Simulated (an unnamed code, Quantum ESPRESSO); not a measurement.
# Work function of Ta(100), 5 layers, one monolayer of Br on bridge sites, part 3 of 6

Wanted: work functions and the surface dipole of Ta(100), 5 layers, one monolayer of Br on bridge sites at several levels, with their cost.

Quantum ESPRESSO 7.5; plane-wave DFT, PBE, GBRV ultrasoft pseudopotentials; geometry and cross-check by the unnamed code with PAW datasets.

So far. Step 4 (Electrostatic potential): The vacuum is flat to 1.1 meV/Å, so its level is well defined. Inside the slab the curve depends on the local part of the pseudopotentials; only the vacuum level has a meaning of its own. Step 5 (Macroscopic average): Where the running mean is not flat inside, average.x's window, rounded to the grid, doesn't match the spacings there.

### Step 6. Valence density

plot_num = 0 writes the valence density.

Contents of rho.in:

```
&inputpp
  prefix = 'scf'
  outdir = './out'
  filplot = 'rho.dat'
  plot_num = 0
/
```

The run is started by

```bash
$ OMP_NUM_THREADS=1 mpirun -n 4 pp.x -in rho.in > rho.out
```

Output:

```text
[banner, memory and clock lines left out]
Program POST-PROC v.7.5 starts

          URL

     ./out/scf.save/

     IMPORTANT: XC functional enforced from input :
     Exchange-correlation= PBE
                           (   1   4   3   4   0   0   0)
     Any further DFT definition will be discarded
     Please, verify this is what you really want

     negative rho (up, down):  4.923E-01 0.000E+00

     Adding external electric field

     Computed dipole along edir(3) :
        Dipole               -0.0697 Ry au,         -0.1772 Debye
        Dipole field         -0.0005 Ry au,

        Potential amp.        0.0430 Ry
        Total length         46.4782 bohr

     Calling punch_plot, plot_num =   0
     Writing data to file  rho.dat
     Message from routine chdens:
     namelist plot not found or invalid, exiting
```

Read from the output:

* electrons by integration: 72.00 e

Mean over planes. Valence density, planar mean against z:

z (Å), valence density, planar mean (e/Å³) and a bar:
```
      3.5      0.000 
      4.0      0.000 
      4.5      0.000 
      5.0      0.001 
      5.5      0.003 
      6.0      0.008 
      6.5      0.022 #
      7.0      0.059 ##
      7.5      0.221 #######
      8.0      0.815 ###########################
      8.5      0.872 #############################
      9.0      0.475 ################
      9.5      0.756 #########################
     10.0      0.847 ############################
     10.5      0.632 #####################
     11.0      0.559 ###################
     11.5      0.863 #############################
     12.0      0.815 ###########################
     12.5      0.430 ##############
     13.0      0.886 ##############################
     13.5      0.893 ##############################
     14.0      0.473 ################
     14.5      0.781 ##########################
     15.0      0.829 ############################
     15.5      0.478 ################
     16.0      0.226 ########
     16.5      0.359 ############
     17.0      0.404 ##############
     17.5      0.315 ###########
     18.0      0.109 ####
     18.5      0.023 #
     19.0      0.004 
     19.5      0.001 
     20.0      0.000 
     20.5      0.000
```

Valence density in the ca plane at fractional y = 0.000, with atoms of Ta and Br within 0.2 Å of it. It is the smooth field of the valence electrons, not physical close to the nuclei.

Values in e/Å³, 5 rows by 16 columns, each cell a mean:
```
3.4 0.9 0.3 2.8 2.0 0.3 2.0 2.7 0.4 0.3 0.0 0.0 0.0 0.0 0.0 0.0
0.5 0.3 0.2 0.5 0.4 0.2 0.4 0.4 0.8 0.9 0.2 0.0 0.0 0.0 0.0 0.0
0.2 0.2 0.2 0.2 0.2 0.2 0.3 0.2 0.7 1.4 0.3 0.0 0.0 0.0 0.0 0.0
1.2 0.4 0.3 1.0 0.6 0.2 0.6 1.0 0.7 0.8 0.1 0.0 0.0 0.0 0.0 0.0
2.8 1.2 0.3 2.3 2.2 0.3 2.3 2.3 0.4 0.2 0.0 0.0 0.0 0.0 0.0 0.0
```
Columns run along c (16.0 Å, from fractional 0.31 to 0.93 of the cell), rows up along a (3.3 Å). Atoms in or near the plane, at fractional coordinates: Ta at (0.32, 0.00), Ta at (0.45, 0.00), Ta at (0.58, 0.00), Br at (0.66, 0.50).

The density integrates to 72.000 electrons, as the 72 of the input ask.

### Step 7. Projections on atomic orbitals

projwfc.x splits the states by atom and orbital; the spilling says how much the atomic basis misses.

Contents of pdos.in:

```
&projwfc
  prefix = 'scf'
  outdir = './out'
  filpdos = 'pdos'
  Emin = -3.805
  Emax = 8.195
  DeltaE = 0.1
  ngauss = 0
  degauss = 0.01
/
```

The run is started by

```bash
$ OMP_NUM_THREADS=1 mpirun -n 4 projwfc.x -in pdos.in > pdos.out
```

Output:

```text
[banner, memory and clock lines left out]
Program PROJWFC v.7.5 starts

          URL

     ./out/scf.save/

     IMPORTANT: XC functional enforced from input :
     Exchange-correlation= PBE
                           (   1   4   3   4   0   0   0)
     Any further DFT definition will be discarded
     Please, verify this is what you really want

     negative rho (up, down):  4.923E-01 0.000E+00

     Adding external electric field

     Computed dipole along edir(3) :
        Dipole               -0.0697 Ry au,         -0.1772 Debye
        Dipole field         -0.0005 Ry au,

        Potential amp.        0.0430 Ry
        Total length         46.4782 bohr

     Gaussian broadening (read from input): ngauss,degauss=   0    0.010000

     Calling projwave ....
     one sub-group per band group will be used

     linear algebra parallelized on   4 procs

  Problem Sizes
  natomwfc =           69
  nx       =           35
  nbnd     =           43
  nkstot   =           34
  npwx     =         2104
  nkb      =          143

     Atomic states used for projection
     (read from pseudopotential files):

     state #   1: atom   1 (Ta ), wfc  1 (l=0 m= 1)
     state #   2: atom   1 (Ta ), wfc  2 (l=1 m= 1)
     state #   3: atom   1 (Ta ), wfc  2 (l=1 m= 2)
     state #   4: atom   1 (Ta ), wfc  2 (l=1 m= 3)
     state #   5: atom   1 (Ta ), wfc  3 (l=2 m= 1)
     state #   6: atom   1 (Ta ), wfc  3 (l=2 m= 2)
     state #   7: atom   1 (Ta ), wfc  3 (l=2 m= 3)
     state #   8: atom   1 (Ta ), wfc  3 (l=2 m= 4)
     state #   9: atom   1 (Ta ), wfc  3 (l=2 m= 5)
     state #  10: atom   1 (Ta ), wfc  4 (l=0 m= 1)
     state #  11: atom   1 (Ta ), wfc  5 (l=1 m= 1)
     state #  12: atom   1 (Ta ), wfc  5 (l=1 m= 2)
     state #  13: atom   1 (Ta ), wfc  5 (l=1 m= 3)
     state #  14: atom   2 (Ta ), wfc  1 (l=0 m= 1)
     state #  15: atom   2 (Ta ), wfc  2 (l=1 m= 1)
     state #  16: atom   2 (Ta ), wfc  2 (l=1 m= 2)
     state #  17: atom   2 (Ta ), wfc  2 (l=1 m= 3)
     state #  18: atom   2 (Ta ), wfc  3 (l=2 m= 1)
     state #  19: atom   2 (Ta ), wfc  3 (l=2 m= 2)
     state #  20: atom   2 (Ta ), wfc  3 (l=2 m= 3)
     state #  21: atom   2 (Ta ), wfc  3 (l=2 m= 4)
     state #  22: atom   2 (Ta ), wfc  3 (l=2 m= 5)
     state #  23: atom   2 (Ta ), wfc  4 (l=0 m= 1)
     state #  24: atom   2 (Ta ), wfc  5 (l=1 m= 1)
     state #  25: atom   2 (Ta ), wfc  5 (l=1 m= 2)
     state #  26: atom   2 (Ta ), wfc  5 (l=1 m= 3)
     state #  27: atom   3 (Ta ), wfc  1 (l=0 m= 1)
     state #  28: atom   3 (Ta ), wfc  2 (l=1 m= 1)
     state #  29: atom   3 (Ta ), wfc  2 (l=1 m= 2)
     state #  30: atom   3 (Ta ), wfc  2 (l=1 m= 3)
     state #  31: atom   3 (Ta ), wfc  3 (l=2 m= 1)
     state #  32: atom   3 (Ta ), wfc  3 (l=2 m= 2)
     state #  33: atom   3 (Ta ), wfc  3 (l=2 m= 3)
     state #  34: atom   3 (Ta ), wfc  3 (l=2 m= 4)
     state #  35: atom   3 (Ta ), wfc  3 (l=2 m= 5)
     state #  36: atom   3 (Ta ), wfc  4 (l=0 m= 1)
     state #  37: atom   3 (Ta ), wfc  5 (l=1 m= 1)
     state #  38: atom   3 (Ta ), wfc  5 (l=1 m= 2)
     state #  39: atom   3 (Ta ), wfc  5 (l=1 m= 3)
     state #  40: atom   4 (Ta ), wfc  1 (l=0 m= 1)
     state #  41: atom   4 (Ta ), wfc  2 (l=1 m= 1)
     state #  42: atom   4 (Ta ), wfc  2 (l=1 m= 2)
     state #  43: atom   4 (Ta ), wfc  2 (l=1 m= 3)
     state #  44: atom   4 (Ta ), wfc  3 (l=2 m= 1)
     state #  45: atom   4 (Ta ), wfc  3 (l=2 m= 2)
     state #  46: atom   4 (Ta ), wfc  3 (l=2 m= 3)
     state #  47: atom   4 (Ta ), wfc  3 (l=2 m= 4)
     state #  48: atom   4 (Ta ), wfc  3 (l=2 m= 5)
     state #  49: atom   4 (Ta ), wfc  4 (l=0 m= 1)
     state #  50: atom   4 (Ta ), wfc  5 (l=1 m= 1)
     state #  51: atom   4 (Ta ), wfc  5 (l=1 m= 2)
     state #  52: atom   4 (Ta ), wfc  5 (l=1 m= 3)
     state #  53: atom   5 (Ta ), wfc  1 (l=0 m= 1)
     state #  54: atom   5 (Ta ), wfc  2 (l=1 m= 1)
     state #  55: atom   5 (Ta ), wfc  2 (l=1 m= 2)
     state #  56: atom   5 (Ta ), wfc  2 (l=1 m= 3)
     state #  57: atom   5 (Ta ), wfc  3 (l=2 m= 1)
     state #  58: atom   5 (Ta ), wfc  3 (l=2 m= 2)
     state #  59: atom   5 (Ta ), wfc  3 (l=2 m= 3)
     state #  60: atom   5 (Ta ), wfc  3 (l=2 m= 4)
     state #  61: atom   5 (Ta ), wfc  3 (l=2 m= 5)
     state #  62: atom   5 (Ta ), wfc  4 (l=0 m= 1)
     state #  63: atom   5 (Ta ), wfc  5 (l=1 m= 1)
     state #  64: atom   5 (Ta ), wfc  5 (l=1 m= 2)
     state #  65: atom   5 (Ta ), wfc  5 (l=1 m= 3)
     state #  66: atom   6 (Br ), wfc  1 (l=0 m= 1)
     state #  67: atom   6 (Br ), wfc  2 (l=1 m= 1)
     state #  68: atom   6 (Br ), wfc  2 (l=1 m= 2)
     state #  69: atom   6 (Br ), wfc  2 (l=1 m= 3)

[... projections of each state ...]
Lowdin Charges:

     Atom #   1: total charge =  12.8806, s =  2.4392,
     Atom #   1: total charge =  12.8806, p =  6.7967, pz=  2.1934, px=  2.3002, py=  2.3031,
     Atom #   1: total charge =  12.8806, d =  3.6447, dz2=  0.7738, dxz=  0.6915, dyz=  0.7055, dx2-y2=  0.7314, dxy=  0.7424,
     Atom #   2: total charge =  13.1018, s =  2.3000,
     Atom #   2: total charge =  13.1018, p =  6.9999, pz=  2.3488, px=  2.3265, py=  2.3246,
     Atom #   2: total charge =  13.1018, d =  3.8019, dz2=  0.6619, dxz=  0.8580, dyz=  0.8522, dx2-y2=  0.6230, dxy=  0.8068,
     Atom #   3: total charge =  12.9925, s =  2.2809,
     Atom #   3: total charge =  12.9925, p =  6.9140, pz=  2.3216, px=  2.2941, py=  2.2983,
     Atom #   3: total charge =  12.9925, d =  3.7976, dz2=  0.6074, dxz=  0.8314, dyz=  0.8283, dx2-y2=  0.7082, dxy=  0.8224,
     Atom #   4: total charge =  13.0812, s =  2.3005,
     Atom #   4: total charge =  13.0812, p =  6.9668, pz=  2.3089, px=  2.3216, py=  2.3363,
     Atom #   4: total charge =  13.0812, d =  3.8139, dz2=  0.6792, dxz=  0.8274, dyz=  0.8460, dx2-y2=  0.6333, dxy=  0.8280,
     Atom #   5: total charge =  13.0700, s =  2.3782,
     Atom #   5: total charge =  13.0700, p =  6.9522, pz=  2.3534, px=  2.3235, py=  2.2753,
     Atom #   5: total charge =  13.0700, d =  3.7395, dz2=  0.7997, dxz=  0.7299, dyz=  0.6859, dx2-y2=  0.7157, dxy=  0.8083,
     Atom #   6: total charge =   6.7971, s =  1.7408,
     Atom #   6: total charge =   6.7971, p =  5.0563, pz=  1.6598, px=  1.6125, py=  1.7840,
     Atom #   6: total charge =   6.7971, d =  0.0000, dz2=  0.0000, dxz=  0.0000, dyz=  0.0000, dx2-y2=  0.0000, dxy=  0.0000,
     Spilling Parameter:   0.0011
```

Read from the output:

| Item | Value |
| --- | --- |
| spilling of the projection | 0.0011 |

Projected DOS an atom over height of the atomic layer and energy from the Fermi level. Columns are the atomic layers from the bottom up.

Values in states/eV, 22 rows by 6 columns, each cell a mean:
```
1.89 0.53 0.48 0.58 1.72 0.17
2.76 0.78 0.56 0.62 1.12 0.11
1.75 0.99 0.87 1.14 1.18 0.15
1.48 0.97 1.19 1.25 1.13 0.21
1.54 1.09 1.47 1.25 1.04 0.16
1.65 1.68 2.20 1.62 1.36 0.20
1.42 1.40 0.95 1.59 1.20 0.47
0.98 0.96 0.62 1.09 0.79 0.81
0.69 0.82 0.69 0.92 0.73 0.85
0.78 1.13 0.85 0.83 0.85 0.86
0.95 1.13 0.91 0.68 0.57 0.76
0.63 0.91 0.92 0.75 0.54 0.84
0.35 0.56 0.58 0.42 0.46 1.16
0.25 0.35 0.35 0.32 0.62 1.79
0.21 0.31 0.30 0.30 0.61 1.78
0.12 0.17 0.16 0.23 0.49 1.18
0.08 0.09 0.09 0.12 0.30 0.72
0.13 0.19 0.22 0.23 0.28 0.39
0.02 0.04 0.04 0.04 0.03 0.02
0.05 0.09 0.10 0.09 0.07 0.02
0.02 0.04 0.04 0.04 0.03 0.01
0.00 0.00 0.00 0.00 0.00 0.00
```
Columns: height of the atomic layer (Å) from 8.3 to 17.0 (not evenly spaced); rows upwards: energy from the Fermi level (eV) from -8.00 to 1.10.

The atomic orbitals miss 0.1 % of the occupied states; for empty states the projections can miss much more.

### Step 8. SCF with pw.x: open boundaries by the effective screening medium

Open boundaries by another road: assume_isolated = 'esm' with bc1, the slab centred on z = 0.

Contents of esm.in:

```
&control
  prefix = 'esm'
  outdir = './out'
  pseudo_dir = './pseudo'
  calculation = 'scf'
  tprnfor = .true.
/
&system
  ibrav = 0
  nat = 6
  ntyp = 2
  ecutwfc = 40
  ecutrho = 200
  occupations = 'smearing'
  smearing = 'mv'
  degauss = 0.02
  assume_isolated = 'esm'
  esm_bc = 'bc1'
/
&electrons
  conv_thr = 1e-07
  mixing_beta = 0.4
  electron_maxstep = 120
  mixing_mode = 'local-TF'
/
ATOMIC_SPECIES
  Ta  180.9479  ta_pbe_v1.uspp.F.UPF
  Br  79.9040  br_pbe_v1.4.uspp.F.UPF
CELL_PARAMETERS angstrom
  3.31000000000000 0.00000000000000 0.00000000000000
  0.00000000000000 3.31000000000000 0.00000000000000
  0.00000000000000 0.00000000000000 25.62000000000000
ATOMIC_POSITIONS crystal
  Ta  0.000000000000 0.000000000000 -0.169584043757
  Ta  0.500000000000 0.500000000000 -0.104986073357
  Ta  0.000000000000 0.000000000000 -0.040388103057
  Ta  0.500000000000 0.500000000000 0.024746432622
  Ta  0.000000000000 0.000000000000 0.088749758030
  Br  0.500000000000 0.000000000000 0.169584043757
K_POINTS automatic
  8 8 1 0 0 0
```

The run is started by

```bash
$ OMP_NUM_THREADS=1 mpirun -n 4 pw.x -nk 4 -in esm.in > esm.out
```

Output:

```text
[banner, memory and clock lines left out]
Program PWSCF v.7.5 starts
[citation notice left out]

[...]
Message from routine setup:
[...]
bravais-lattice index     =            0
     lattice parameter (alat)  =       6.2550  a.u.
     unit-cell volume          =    1894.2257 (a.u.)^3
     number of atoms/cell      =            6
     number of atomic types    =            2
     number of electrons       =        72.00
     number of Kohn-Sham states=           43
     kinetic-energy cutoff     =      40.0000  Ry
     charge density cutoff     =     200.0000  Ry
     scf convergence threshold =      1.0E-07
     mixing beta               =       0.4000
     number of iterations used =            8  local-TF  mixing
     Exchange-correlation=  SLA  PW   PBX  PBC
                           (   1   4   3   4   0   0   0)

     Effective Screening Medium Method
     Boundary Conditions: Vacuum-Slab-Vacuum
     total charge in unit cell        =   0.0000
     grid points for fit at edges     =        4

[...]
PseudoPot. # 1 for Ta read from file:
     ./pseudo/ta_pbe_v1.uspp.F.UPF
     Pseudo is Ultrasoft + core correction, Zval = 13.0
     Generated by new atomic code, or converted to UPF format
     Using radial grid of  921 points,  7 beta functions with:
                l(1) =   0
                l(2) =   0
                l(3) =   1
                l(4) =   1
                l(5) =   2
                l(6) =   2
                l(7) =   3
     Q(r) pseudized with  6 coefficients,  rinner =    1.300   1.300   1.300
                                                       1.300   1.300   1.300
                                                       1.300

     PseudoPot. # 2 for Br read from file:
     ./pseudo/br_pbe_v1.4.uspp.F.UPF
     Pseudo is Ultrasoft + core correction, Zval =  7.0
     Generated by new atomic code, or converted to UPF format
     Using radial grid of  879 points,  6 beta functions with:
                l(1) =   0
                l(2) =   0
                l(3) =   1
                l(4) =   1
                l(5) =   2
                l(6) =   2
     Q(r) pseudized with  8 coefficients,  rinner =    1.100   1.100   1.100
                                                       1.100   1.100

     atomic species   valence    mass     pseudopotential
     Ta               13.00   180.94790     Ta( 1.00)
     Br                7.00    79.90400     Br( 1.00)

      4 Sym. Ops. (no inversion) found

[...]
number of k points=    25  Marzari-Vanderbilt smearing, width (Ry)=  0.0200
[...]
Dense  grid:    90381 G-vectors     FFT dimensions: (  30,  30, 225)

     Smooth grid:    64803 G-vectors     FFT dimensions: (  25,  25, 200)

     Initial potential from superposition of free atoms

     starting charge      71.9944, renormalised to      72.0000

     negative rho (up, down):  4.722E-01 0.000E+00
     Starting wfcs are   69 randomized atomic wfcs

     Self-consistent Calculation

     iteration #  1     ecut=    40.00 Ry     beta= 0.40
     Davidson diagonalization with overlap
     ethr =  1.00E-02,  avg # of iterations =  1.2

     negative rho (up, down):  4.772E-01 0.000E+00

     total energy              =    -756.09563199 Ry
     estimated scf accuracy    <       4.05461770 Ry

     iteration #  2     ecut=    40.00 Ry     beta= 0.40
[...]
negative rho (up, down):  4.905E-01 0.000E+00

[...]
total energy              =    -755.80437008 Ry
     estimated scf accuracy    <       2.23657071 Ry

     iteration #  3     ecut=    40.00 Ry     beta= 0.40
[...]
negative rho (up, down):  4.936E-01 0.000E+00

[...]
total energy              =    -756.18797728 Ry
     estimated scf accuracy    <       2.34507230 Ry

     iteration #  4     ecut=    40.00 Ry     beta= 0.40
[...]
negative rho (up, down):  4.944E-01 0.000E+00

[...]
total energy              =    -756.26845803 Ry
     estimated scf accuracy    <       4.86509684 Ry

     iteration #  5     ecut=    40.00 Ry     beta= 0.40
[...]
negative rho (up, down):  4.862E-01 0.000E+00

[...]
total energy              =    -755.86755112 Ry
     estimated scf accuracy    <       5.41634191 Ry

     iteration #  6     ecut=    40.00 Ry     beta= 0.40
[...]
negative rho (up, down):  4.940E-01 0.000E+00

[...]
total energy              =    -756.06399348 Ry
     estimated scf accuracy    <       0.34374553 Ry

[...]
iteration # 44     ecut=    40.00 Ry     beta= 0.40
[...]
negative rho (up, down):  4.919E-01 0.000E+00

[...]
total energy              =    -756.14439086 Ry
     estimated scf accuracy    <       0.00000128 Ry

     iteration # 45     ecut=    40.00 Ry     beta= 0.40
[...]
negative rho (up, down):  4.919E-01 0.000E+00

[...]
total energy              =    -756.14438774 Ry
     estimated scf accuracy    <       0.00000067 Ry

     iteration # 46     ecut=    40.00 Ry     beta= 0.40
[...]
negative rho (up, down):  4.919E-01 0.000E+00

[...]
total energy              =    -756.14437063 Ry
     estimated scf accuracy    <       0.00000016 Ry

     iteration # 47     ecut=    40.00 Ry     beta= 0.40
[...]
negative rho (up, down):  4.919E-01 0.000E+00

[...]
End of self-consistent calculation

          k = 0.0000 0.0000 0.0000 (  8049 PWs)   bands (ev):

   -72.6272 -72.4650 -71.6576 -71.5253 -71.4356 -39.1437 -39.0045 -38.9843
   -38.9773 -38.8709 -38.8392 -38.3217 -38.2050 -38.2038 -38.0963 -37.9262
   -37.9179 -37.7277 -37.6403 -37.6306 -20.5651 -11.8161 -10.6567  -9.2751
    -8.0045  -7.8210  -7.7508  -7.2097  -7.0941  -6.6620  -6.2786  -5.4899
    -4.3931  -3.8233  -3.8233  -3.6582  -3.5928  -3.5873  -3.4755  -3.0066
    -2.8729  -2.8047  -1.6771

          k = 0.0000 0.1250 0.0000 (  8071 PWs)   bands (ev):

   -72.6259 -72.4636 -71.6545 -71.5228 -71.4388 -39.1476 -39.0130 -39.0080
   -38.9762 -38.9070 -38.8306 -38.3200 -38.2758 -38.1880 -38.0490 -37.9546
   -37.9288 -37.6985 -37.6612 -37.6502 -20.4921 -11.5035 -10.4461  -9.1576
    -7.8721  -7.6613  -7.6017  -7.2055  -7.0495  -6.7156  -6.4450  -5.5295
    -4.5531  -4.2148  -4.1508  -4.1167  -3.6231  -3.5004  -3.4598  -3.3856
    -2.3586  -2.2578  -2.0907

[...]
the Fermi energy is    -4.3201 ev

!    total energy              =    -756.14436323 Ry
     estimated scf accuracy    <       0.00000006 Ry
     smearing contrib. (-TS)   =       0.00126654 Ry
     internal energy E=F+TS    =    -756.14562977 Ry

     The total energy is F=E-TS. E is the sum of the following terms:
     one-electron contribution =    9944.57315587 Ry
     hartree contribution      =   -4994.72720764 Ry
     xc contribution           =    -237.05760761 Ry
     ewald contribution        =   -5468.93397039 Ry

     convergence has been achieved in  47 iterations

     negative rho (up, down):  4.919E-01 0.000E+00

     Forces acting on atoms (cartesian axes, Ry/au):

     atom    1 type  1   force =     0.00000000    0.00000000    0.04904675
     atom    2 type  1   force =     0.00000000    0.00000000   -0.05292505
     atom    3 type  1   force =     0.00000000    0.00000000    0.00334680
     atom    4 type  1   force =     0.00000000    0.00000000    0.00120822
     atom    5 type  1   force =     0.00000000    0.00000000   -0.00147318
     atom    6 type  2   force =     0.00000000    0.00000000    0.00085865

     Total force =     0.072265     Total SCF correction =     0.000791

[...]
```

Read from the output:

```
free energy                                                    : -10287.8682 eV
Fermi energy                                                   : -4.320 eV
vacuum line at the lower end of the cell, over the Fermi level : 4.016 eV
vacuum line at the upper end of the cell, over the Fermi level : 4.624 eV
```

Electrostatic potential energy of an electron; zero at the Fermi level. Potential energy, planar mean against z:

```csv
z (Å),"potential energy, planar mean (eV)"
-12.5,4.02
-12.0,4.02
-11.5,4.02
-11.0,4.02
-10.5,4.02
-10.0,4.02
-9.5,4.01
-9.0,4.01
-8.5,4.01
-8.0,4.00
-7.5,3.96
-7.0,3.85
-6.5,3.56
-6.0,2.73
-5.5,0.423
-5.0,-3.93
-4.5,-5.22
-4.0,-5.75
-3.5,-6.12
-3.0,-5.16
-2.5,-5.07
-2.0,-6.01
-1.5,-5.53
-1.0,-4.82
-0.5,-5.55
0.0,-5.68
0.5,-4.78
1.0,-5.23
1.5,-6.24
2.0,-5.60
2.5,-5.27
3.0,-3.59
3.5,-1.39
4.0,0.814
4.5,6.13
5.0,-1.11
5.5,3.38
6.0,4.38
6.5,4.57
7.0,4.61
7.5,4.62
8.0,4.62
8.5,4.62
9.0,4.62
9.5,4.62
10.0,4.62
10.5,4.62
11.0,4.62
11.5,4.62
12.0,4.62
12.5,4.62
```

The vacuum levels are read from the outermost 0.7 Å of the cell on either side.

The run needed 47 iterations to bring the estimated error under 1e-07 Ry; the largest force on any atom, held or free, is 1.36 eV/Å.

The upper level is 4.624 eV against 4.625 eV from the periodic run.

(Part 3 of 6 ends here.)

[Logs are printed without paths, hosts, clocks, repeated set-up lines and the standing remarks that a program may print on its own settings, such as how far it seeks lower states.]

[Hosts, paths, dates, database ids (printed as entryN), source tags and the programs' standing remarks are cut or masked in the printed files.]

[Maps of the electrostatic potential energy from the unnamed code leave out the sawtooth potential of an applied field or a dipole correction, so their vacuum need not be flat; planar profiles and work functions include it.]
